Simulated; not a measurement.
## What other settings do to the phonons of MgPbS3 (model cell, started as cubic perovskite with Pb in the octahedra)

Which inputs matter for the phonons of MgPbS3 (model cell, started as cubic perovskite with Pb in the octahedra), and which break the run?

Main program and level: unnamed code; DFT PBEsol, scalar-relativistic, plane waves, PAW; PAW set soft_1.

The structure was built from a prototype and need not be the compound's stable phase.

## (1) Starting point

It takes space group Pm-3m (No. 221, cubic). Conventional cell: a = 5.069 Å, b = 5.069 Å, c = 5.069 Å, α = 90.00°, β = 90.00°, γ = 90.00°. Nearest to Mg lie 12 S at 3.58 Å. Pb has 6 S at 2.53 Å nearest. Nearest to S lie 2 Pb at 2.53 Å. Farther neighbours and most contacts between anions are not listed.

## (2) Linear response at the zone centre

The cell comes from relaxations at this level that are not shown. The zone centre comes first: it holds the modes that light can see, as far as symmetry allows. No field response is asked, since the mesh shows no gap.

input.yaml

```yaml
crystal:
  lattice:
    - [5.0694638885, 0.0, 0.0]
    - [0.0, 5.0694638885, 0.0]
    - [0.0, 0.0, 5.0694638885]
  atoms:
    - { symbol: Mg, position: [0.0, 0.0, 0.0] }
    - { symbol: Pb, position: [0.5, 0.5, 0.5] }
    - { symbol: S, position: [0.5, 0.5, 0.0] }
    - { symbol: S, position: [0.5, 0.0, 0.5] }
    - { symbol: S, position: [0.0, 0.5, 0.5] }
kpoints:
  mp_grid: { grid: [8, 8, 8] }
hamiltonian:
  xc: pbesol
  pseudopotentials: { kind: paw, paw: { folder: soft_1 }, xc_functional: pbe }
scf:
  occupations: { method: methfessel_paxton, width: 0.2 }
output:
  eigenvalues: true
phonons:
  method: dfpt
```

Command:

```bash
dft run input.yaml --threads 8 --pin off --max-ram 16384MiB --backend cpu --events-out ev --progress --plain --runs-dir out
```

Numbers of over 12 decimals in the logs are rounded to 6 here.

The log of the run:

```text
zone centre: on kpoints.mp_grid the ground state, and the responses unless they are solved on pairs of k-points, stand on 125 of the mesh's 512 k-points, reduced under 8 symmetry operations, with k and −k counted as one. Each operation leaves every solved displacement unchanged or reverses it
Engine: dft, aarch64-unknown-linux-gnu
Pseudopotentials: kind: paw
Pseudopotential: Mg, paw, valence charge 10, recommended cutoff 420 eV (normal), soft_1/Mg.paw
Pseudopotential: Pb, paw, valence charge 14, recommended cutoff 420 eV (normal), soft_1/Pb.paw
Pseudopotential: S, paw, valence charge 6, recommended cutoff 420 eV (normal), soft_1/S.paw
Functional definition: PBEsol
  exchange = pbesol_x
  correlation = pbesol_c
Crystal: 5 atoms, lattice volume = 130.283 Å³
Basis set: ecut = 420 eV, 2517 PW (Γ), exchange–correlation on 72×72×72 points (8 copies of the dense FFT grid, shifted against one another)
Bands: 26, of which v1, the nominal top of the filled ones, is band 21 counted from 1 (20 counted from 0)
Symmetry: 48 space group operations
k-points: 125 of 512 (irreducible under 8 space group operations)
Non-local potential: Mg, projectors of the file, l = 0: 3, l = 1: 2, l = 2: 1
Non-local potential: Pb, projectors of the file, l = 0: 2, l = 1: 2, l = 2: 2, l = 3: 1
Non-local potential: S, projectors of the file, l = 0: 2, l = 1: 2, l = 2: 1
PAW form: soft (Blöchl's): semilocal exchange-correlation on the pseudo side does not see the compensation charge
PAW frozen core: Mg, regenerated for the run's functional, and the local potential with it (the file was generated under x = pbe(κ = 0.804, μ = 0.219515), c = pbe(β = 0.066725))
PAW frozen core: Pb, regenerated for the run's functional, and the local potential with it (the file was generated under x = pbe(κ = 0.804, μ = 0.219515), c = pbe(β = 0.066725))
PAW frozen core: S, regenerated for the run's functional, and the local potential with it (the file was generated under x = pbe(κ = 0.804, μ = 0.219515), c = pbe(β = 0.066725))
PAW one-centre angular grid: Mg, 110 points (default); XC on 64 Gauss nodes
PAW one-centre angular grid: Pb, 590 points (default); XC on 64 Gauss nodes
PAW one-centre angular grid: S, 110 points (default); XC on 64 Gauss nodes
Initial density: superposition of atomic densities (chi_scale 0.1, normalization cell, long waves kept (reshape's long-wave potential 0.01 eV rms))
Initial wavefunctions: pseudopotential atomic-orbital guess
Functional: x = pbesol(κ = 0.804, μ = 0.123457), c = pbesol(β = 0.046)
SCF iter   1: F=—  HF=-16323.170771 eV  |F-HF|=—  |Δ(HF+E_count)|=         —  Δρ=3.53e-2  dr2=2.12e0  ethr=3.10e-3  ⟨swp⟩=7.2  Hψ=17543  notcnv=0
preconditioner: auto → Kerker (q_TF=auto, 2.259 Å⁻¹)  [metal: Δε(μ)=0.014 eV  Ē_g=11.219 eV  σ=0.200 eV  W_gap=0.06  n_scr=26 (ndim 8)  ℏωp=19.0 eV  f_vac=0.000  D(μ)=3.49/eV (n_scr^D=26)]
SCF iter   2: F=—  HF=-16322.723722 eV  |F-HF|=—  |Δ(HF+E_count)|=   4.47e-1  S|Δr|=    0.00e0  Δρ=1.92e-2  dr2=6.02e-1  ethr=3.10e-3  ⟨swp⟩=3.3  Hψ=7157  notcnv=0  defer=32
SCF iter   3: F=—  HF=-16322.629874 eV  |F-HF|=—  |Δ(HF+E_count)|=   9.38e-2  S|Δr|=    0.00e0  Δρ=4.22e-3  dr2=4.26e-2  ethr=1.43e-3  ⟨swp⟩=2.2  Hψ=4954  notcnv=0  defer=32
SCF iter   4: F=—  HF=-16322.631403 eV  |F-HF|=—  |Δ(HF+E_count)|=   1.53e-3  S|Δr|=    0.00e0  Δρ=1.29e-3  dr2=5.74e-3  ethr=1.01e-4  ⟨swp⟩=2.7  Hψ=6109  notcnv=0  defer=39
SCF iter   5: F=—  HF=-16322.630604 eV  |F-HF|=—  |Δ(HF+E_count)|=   7.99e-4  S|Δr|=    0.00e0  Δρ=4.83e-4  dr2=7.71e-4  ethr=1.37e-5  ⟨swp⟩=1.5  Hψ=3339  notcnv=0  defer=39
SCF iter   6: F=—  HF=-16322.630323 eV  |F-HF|=—  |Δ(HF+E_count)|=   2.81e-4  S|Δr|=    0.00e0  Δρ=1.86e-4  dr2=3.16e-5  ethr=1.84e-6  ⟨swp⟩=2.0  Hψ=5264  notcnv=0  defer=39
SCF iter   7: F=—  HF=-16322.630325 eV  |F-HF|=—  |Δ(HF+E_count)|=   2.94e-6  S|Δr|=    0.00e0  Δρ=3.68e-5  dr2=1.95e-6  ethr=7.51e-8  ⟨swp⟩=2.1  Hψ=5851  notcnv=0  defer=39
SCF iter   8: F=—  HF=-16322.630329 eV  |F-HF|=—  |Δ(HF+E_count)|=   3.12e-6  S|Δr|=    0.00e0  Δρ=1.33e-5  dr2=3.91e-7  ethr=4.65e-9  ⟨swp⟩=2.0  Hψ=5697  notcnv=0  defer=45
SCF iter   9: F=—  HF=-16322.630329 eV  |F-HF|=—  |Δ(HF+E_count)|=   1.82e-7  S|Δr|=    0.00e0  Δρ=3.96e-6  dr2=5.71e-8  ethr=9.32e-10  ⟨swp⟩=2.7  Hψ=5599  notcnv=0  defer=45
SCF iter  10: F=—  HF=-16322.630329 eV  |F-HF|=—  |Δ(HF+E_count)|=   1.77e-9  S|Δr|=    0.00e0  Δρ=1.42e-6  dr2=5.07e-9  ethr=1.36e-10  ⟨swp⟩=2.8  Hψ=6004  notcnv=0  defer=45
SCF iter  11: F=—  HF=-16322.630329 eV  |F-HF|=—  |Δ(HF+E_count)|=  3.29e-10  S|Δr|=    0.00e0  Δρ=3.28e-7  dr2=1.26e-10  ethr=1.21e-11  ⟨swp⟩=2.4  Hψ=5270  notcnv=0  defer=45
SCF iter  12: F=—  HF=-16322.630329 eV  |F-HF|=—  |Δ(HF+E_count)|=  5.09e-11  S|Δr|=    0.00e0  Δρ=9.91e-8  dr2=1.76e-11  ethr=1.00e-12  ⟨swp⟩=2.4  Hψ=4960  notcnv=0  defer=45
SCF iter  13: F=-16322.630329 eV  HF=-16322.630329 eV  |F-HF|=7.28e-12  |Δ(HF+E_count)|=  3.64e-12  S|Δr|=    0.00e0  Δρ=2.64e-8  dr2=1.02e-12  ethr=1.00e-12  ⟨swp⟩=10.9  Hψ=18149  notcnv=0
SCF 1 converged in 13 iterations: F = -16322.630329 eV  dr2 = 1.02e-12
  greatest PAW one-centre occupation: 1.000 electrons in one spin orbital (limit 2), on the Mg atom at site 0 (counted from 0), in its partial waves of l = 0
DFPT response loops at Γ: preconditioner auto → Kerker (q_TF=auto, 2.259 Å⁻¹) (partly filled bands, converged f_vac=0.000); β = 1.00, the filter's whole step (`scf.mixing.beta` (0.50) is not read by the response loops under this deck's `scf.mixing.preconditioner`; to damp them name `kerker` or `kerker_dos`, under which they read `scf.mixing.beta`, and type it under 1.00, their step now; both keys bind the ground state too); Broyden in place of MSR1
SCF converged after 13 iterations
Stability not checked: this state was not tested for a lower state beside it, because cold or Methfessel-Paxton smearing, or corrected tetrahedra, fill the levels in a way that the test cannot read (fill_not_monotonic; see scf.lower_state_search)
Free energy (F): -16322.630329 eV
Harris-Foulkes:  -16322.630329 eV  (|F-HF|=7.28e-12)
Internal energy: -16322.625266 eV  (E = F + TS)
E sigma→0 (E₀):  -16322.629063 eV
Entropy (-TS):   -0.005063 eV (-1.013 meV/atom)
Fermi energy:    5.085758 eV
--- Per-component energies (eV) ---
  E_band       = -492.703094
  E_kinetic    = 678.163495
  E_local      = -3613.942747  (includes V_loc(G=0)·N_el)
  E_nonlocal   = 611.797420
  E_hartree    = 1301.019989
  E_xc         = -488.798525
  E_vxc        = -412.903264  (∫ρ·V_xc dr)
  E_paw        = -12319.098392  (= ΣΔE_a)
  E_vpaw       = -357.857775  (= ΣTr[D̂ρ^β])
  E_aug_tail   = -0.000161  (compensation charges beyond the density's cutoff)
  E_ewald      = -2492.073227
  E_core_change = 0.306881  (= ΣΔE_core)
  E_smearing   = -0.005063  (= −TS)
  E_closure    = -0.000000  (closes the sum)
  Σ components = -16322.630329   (vs F -16322.630329, Δ=0.00e0)
--- Band table (eV; the first three rows and the last of 125) ---
  k-point 0: bands = [... 17 lower, 4.1802, 4.1802, 4.2280, 4.2280, 4.2280, 4.8393, 10.5057, 10.5057, ... 1 higher]
  k-point 1: bands = [... 17 lower, 4.1139, 4.1139, 4.1605, 4.2186, 4.2186, 5.3948, 10.1691, 10.7226, ... 1 higher]
  k-point 2: bands = [... 17 lower, 3.9096, 3.9096, 4.0080, 4.2407, 4.2407, 6.2272, 9.4148, 10.3838, ... 1 higher]
  k-point 124: bands = [... 17 lower, 4.7321, 4.7768, 5.3349, 5.3349, 5.3349, 8.2922, 8.2922, 8.2922, ... 1 higher]
--- Phonons (Γ-DFPT): 4 representative perturbations + reference, on 125 of 512 k-points (Σ response iterations 12) ---
  k mesh reduced under 8 symmetry operations, with k and −k counted as one. Each operation leaves every solved displacement unchanged or reverses it
  ASR residual: 3.008e-5 → 0.000e0 eV/Å²; symmetrization residual: 9.593e-6 eV/Å²
  ASR residual per site (eV/Å²): 3.01e-5 1.07e-5 1.07e-5 1.07e-5 1.07e-5
  Γ frequencies (cm⁻¹): -199.19 -199.19 -199.19 -191.12 -191.12 -191.12 0.00 0.00 0.00 2.76 2.76 2.76 358.15 358.15 358.15
  non-analytic LO–TO correction: not included (Born effective charges unavailable; polar crystals: no LO–TO splitting at Γ)
```

Run time: 28 s. Hardware: 8 threads of Arm Neoverse V1, shared host; peak memory 1.5 GiB; 3.5 min of CPU time.

Reading the cycles: dr2 is the Hartree energy of the density residual (eV), the measure of convergence; HF is the Harris–Foulkes estimate of the energy, which meets the free energy F at convergence.

Numbers from this step:

```
volume per atom                                         : 26.06 Å³
gap on the k-mesh                                       : 0 eV
sum-rule residual before enforcement                    : 3.01e-5 eV/Å²
point group                                             : m-3m
highest optical mode at the zone centre (no LO-TO term) : 358.1 cm⁻¹
lowest optical zone-centre mode                         : -199.2 cm⁻¹
```

Patterns of degenerate modes are one choice out of their space. Modes at Γ, with each element's share of the kinetic energy (negative means imaginary):

```
mode  frequency (cm⁻¹)  symmetry  Mg %  Pb %  S %
   1            -199.2       T1u    66     0   33
   2            -199.2       T1u    66     0   33
   3            -199.2       T1u    66     0   33
   4            -191.1       T2u     0     0  100
   5            -191.1       T2u     0     0  100
   6            -191.1       T2u     0     0  100
   7               0.0  acoustic     7    63   29
   8               0.0  acoustic     7    63   29
   9               0.0  acoustic     7    63   29
  10               2.8       T1u    26    28   46
  11               2.8       T1u    26    28   46
  12               2.8       T1u    26    28   46
  13             358.1       T1u     0     8   92
  14             358.1       T1u     0     8   92
  15             358.1       T1u     0     8   92
```

Displacements in mode 1 (-199.2 cm⁻¹), the largest set to 1:
```
Mg1 -0.31 -0.44  1.00
Pb2 -0.01 -0.01  0.02
S3   0.13  0.19 -0.05
S4   0.13  0.02 -0.43
S5   0.01  0.19 -0.43
```

Displacements in mode 5 (-191.1 cm⁻¹), the largest set to 1:
```
Mg1  0.00  0.00  0.00
Pb2  0.00  0.00  0.00
S3  -0.01  0.05  0.00
S4   0.01  0.00 -1.00
S5   0.00 -0.05  1.00
```

Before it was imposed, the acoustic sum rule was missed by 3.0e-5 eV/Å². Small misses are needed for a sound result but don't prove that mesh and cutoff are converged. The lowest optical mode is imaginary, 199.2i cm⁻¹, so the energy falls along it.

## (3) Phonons on a q mesh

Stability and thermal properties need the whole zone. Linear response on a 2×2×2 q mesh gives force constants as far as a supercell of that size would.

Changes to input.yaml since step 2:

```diff
@@ -22 +22,8 @@
   method: dfpt
+  qmesh: [2, 2, 2]
+  temperatures: { t_max: 1000, t_step: 50 }
+  qpath:
+    path:
+      - [[0.0, 0.0, 0.0], [0.0, 0.5, 0.0], [0.5, 0.5, 0.0], [0.0, 0.0, 0.0], [0.5, 0.5, 0.5], [0.0, 0.5, 0.0]]
+      - [[0.5, 0.5, 0.5], [0.5, 0.5, 0.0]]
+    npoints: 10
```

The log of the run:

```text
[...]
Crystal: 5 atoms, lattice volume = 130.283 Å³
Basis set: ecut = 420 eV, 2517 PW (Γ), exchange–correlation on 72×72×72 points (8 copies of the dense FFT grid, shifted against one another)
Bands: 26, of which v1, the nominal top of the filled ones, is band 21 counted from 1 (20 counted from 0)
Symmetry: 48 space group operations
k-points: 35 of 512
[...]
SCF iter   1: F=—  HF=-16323.170799 eV  |F-HF|=—  |Δ(HF+E_count)|=         —  Δρ=3.53e-2  dr2=2.12e0  ethr=3.10e-3  ⟨swp⟩=7.1  Hψ=4881  notcnv=0
[...]
SCF iter  13: F=-16322.630329 eV  HF=-16322.630329 eV  |F-HF|=1.82e-12  |Δ(HF+E_count)|=  5.46e-12  S|Δr|=    0.00e0  Δρ=2.68e-8  dr2=1.05e-12  ethr=1.00e-12  ⟨swp⟩=10.3  Hψ=4931  notcnv=0
SCF 1 converged in 13 iterations: F = -16322.630329 eV  dr2 = 1.05e-12
[...]
iter 1 solved again at ethr=3.21e-8 eV; its pass at ethr=3.10e-3 eV (dr2=1.35e-5 eV) is discarded
SCF iter   1: F=—  HF=-16322.630328 eV  |F-HF|=—  |Δ(HF+E_count)|=         —  Δρ=4.98e-7  dr2=3.29e-10  ethr=3.21e-8  ⟨swp⟩=4.9  Hψ=8075  notcnv=0
eigensolver tolerance schedule: the retry pair's looser diagonalisation over-reported the residual by 40913.10 of it (diagonalisation noise at 0.73 of the residual, at the tolerance the schedule requests for it); recorded, not acted on — ethr = c·dr2/N_el stays at c = 1.0e-1
[...]
SCF iter   2: F=—  HF=-16322.630329 eV  |F-HF|=—  |Δ(HF+E_count)|=   9.11e-7  S|Δr|=    0.00e0  Δρ=2.39e-7  dr2=6.11e-11  ethr=1.00e-12  ⟨swp⟩=5.1  Hψ=2856  notcnv=0
[...]
SCF iter   5: F=-16322.630329 eV  HF=-16322.630329 eV  |F-HF|=1.82e-12  |Δ(HF+E_count)|=  1.82e-12  S|Δr|=    0.00e0  Δρ=5.84e-8  dr2=4.67e-12  ethr=1.00e-12  ⟨swp⟩=5.4  Hψ=2671  notcnv=0
SCF 2 converged in 5 iterations: F = -16322.630329 eV  dr2 = 4.67e-12
phonons: the bands overlap, so this run is a metal and interpolates without the dipole-dipole term. If the crystal is really an insulator or semiconductor, its LO-TO splitting is missing
NSCF: frozen V_eff on 35 k-points
[...]
DFPT response loops at q = (0, 0, 0) (fractional): preconditioner auto → Kerker (q_TF=auto, 2.259 Å⁻¹) (partly filled bands, converged f_vac=0.000); β = 1.00, the filter's whole step (`scf.mixing.beta` (0.50) is not read by the response loops under this deck's `scf.mixing.preconditioner`; to damp them name `kerker` or `kerker_dos`, under which they read `scf.mixing.beta`, and type it under 1.00, their step now; both keys bind the ground state too); Broyden in place of MSR1
[...]
SCF converged after 13 iterations
[...]
Free energy (F): -16322.630329 eV
[...]
Internal energy: -16322.625266 eV  (E = F + TS)
E sigma→0 (E₀):  -16322.629063 eV
Entropy (-TS):   -0.005063 eV (-1.013 meV/atom)
Fermi energy:    5.085758 eV
[...]
--- Band table (eV; the first three rows and the last of 35) ---
  k-point 0: bands = [... 17 lower, 4.1802, 4.1802, 4.2280, 4.2280, 4.2280, 4.8393, 10.5057, 10.5057, ... 1 higher]
  k-point 1: bands = [... 17 lower, 4.1139, 4.1139, 4.1605, 4.2186, 4.2186, 5.3948, 10.1691, 10.7226, ... 1 higher]
  k-point 2: bands = [... 17 lower, 3.9096, 3.9096, 4.0080, 4.2407, 4.2407, 6.2272, 9.4148, 10.3838, ... 1 higher]
  k-point 34: bands = [... 17 lower, 4.7321, 4.7768, 5.3349, 5.3349, 5.3349, 8.2922, 8.2922, 8.2922, ... 1 higher]
--- Phonons (Γ-DFPT): 4 representative perturbations + reference (Σ response iterations 12) ---
  ASR residual: 3.217e-5 → 0.000e0 eV/Å²; symmetrization residual: 9.680e-6 eV/Å²
  ASR residual per site (eV/Å²): 3.22e-5 1.08e-5 9.78e-6 9.78e-6 9.78e-6
[...]
--- Phonons (arbitrary-q DFPT): 4 irreducible q on the 2×2×2 mesh ---
  q = [0.0000, 0.0000, 0.0000] (star 1, of the zone-centre solve; hermiticity 1.43e-6, symmetrization 9.70e-13): -199.19 -199.19 -199.19 -191.12 -191.12 -191.12 -0.00 0.00 0.00 2.76 2.76 2.76 358.15 358.15 358.15
  q = [0.0000, 0.0000, -0.5000] (star 3, 9 solved perturbations in 975 linear systems a pass and spin channel, the states on 125 of 512 k-point pairs; hermiticity 1.04e-6, symmetrization 1.39e-12): -201.20 -191.36 -191.36 -137.70 -137.70 -131.26 -122.15 -68.91 -68.91 28.14 28.14 132.50 329.63 359.68 359.68
[...]
sum rule: each row above includes the acoustic sum rule's correction from the zone centre's row sums; it moved no ω² by more than (0.60 cm⁻¹)²
  mesh force constants: q→R imaginary residual 4.60e-18; ASR residual 3.217e-5 → 0.000e0 eV/Å²; symmetrization residual 1.243e-14 eV/Å²
  interpolated dispersion: 62 rows × 15 modes
  density of states and harmonic sums: on the 12×12×12 q-mesh, interpolated from the force constants of a 2×2×2 supercell (no non-analytic term)
  largest difference from the sums on the solved wave vectors: F 1.46e-2 eV, S 7.12e-5 and C_V 4.42e-5 eV/K
  zero-point energy: 0.083720 eV/cell   skipped modes (ω ≤ 0): 679, of them read as no rigid motion or as one in doubt: 676 (8.112e0 modes/cell left out, lowest -204.37 cm⁻¹)   left out of the sums: 5.41e-1 of the cell's modes: C_V's classical limit lies that fraction below 3 k_B per atom; for a crystal, a wire or a layer, F and S can be off by more, and a phonons.interpolated_qmesh denser along its periods is the remedy for the sampling
```

Run time: 2.2 min. Hardware: 8 threads; peak memory 1.4 GiB; 16 min of CPU time.

Numbers from this step:

| Quantity | Value |
| --- | --- |
| sum-rule residual before enforcement | 3.22e-5 eV/Å² |
| lowest frequency on the path | -204.4 cm⁻¹ |
| highest frequency on the path or at a solved wavevector | 374.2 cm⁻¹ |
| lowest mode on the q mesh (acoustic modes at Γ apart) | -204.4 cm⁻¹ |

Frequencies (cm⁻¹) solved at each irreducible wavevector; negative means imaginary. Frequencies by wavevector, by row:

```
q in reciprocal lattice units  star  mode 1  mode 2  mode 3  mode 4  mode 13  mode 14  mode 15
                        0 0 0     1  -199.2  -199.2  -199.2  -191.1    358.1    358.1    358.1
                     0 0 -0.5     3  -201.2  -191.4  -191.4  -137.7    329.6    359.7    359.7
                  0 -0.5 -0.5     3  -204.4  -204.4  -185.6  -141.8    312.1    348.9    360.8
               -0.5 -0.5 -0.5     1  -200.1  -200.1  -200.1  -190.9    310.8    310.8    374.2
```

Symmetry leaves 4 wavevectors to solve. The lowest mode among them, the acoustic zeros apart, lies at q = (0, -0.5, -0.5) and is imaginary, 204.4i cm⁻¹, so the energy falls along it.

(Part 1 of 2 ends here.)

[Logs are printed without paths, hosts, clocks, repeated set-up lines and the standing remarks that a program may print on its own settings, such as how far it seeks lower states.]

[Hosts, paths, dates, database ids (printed as entryN), source tags and the programs' standing remarks are cut or masked in the printed files.]
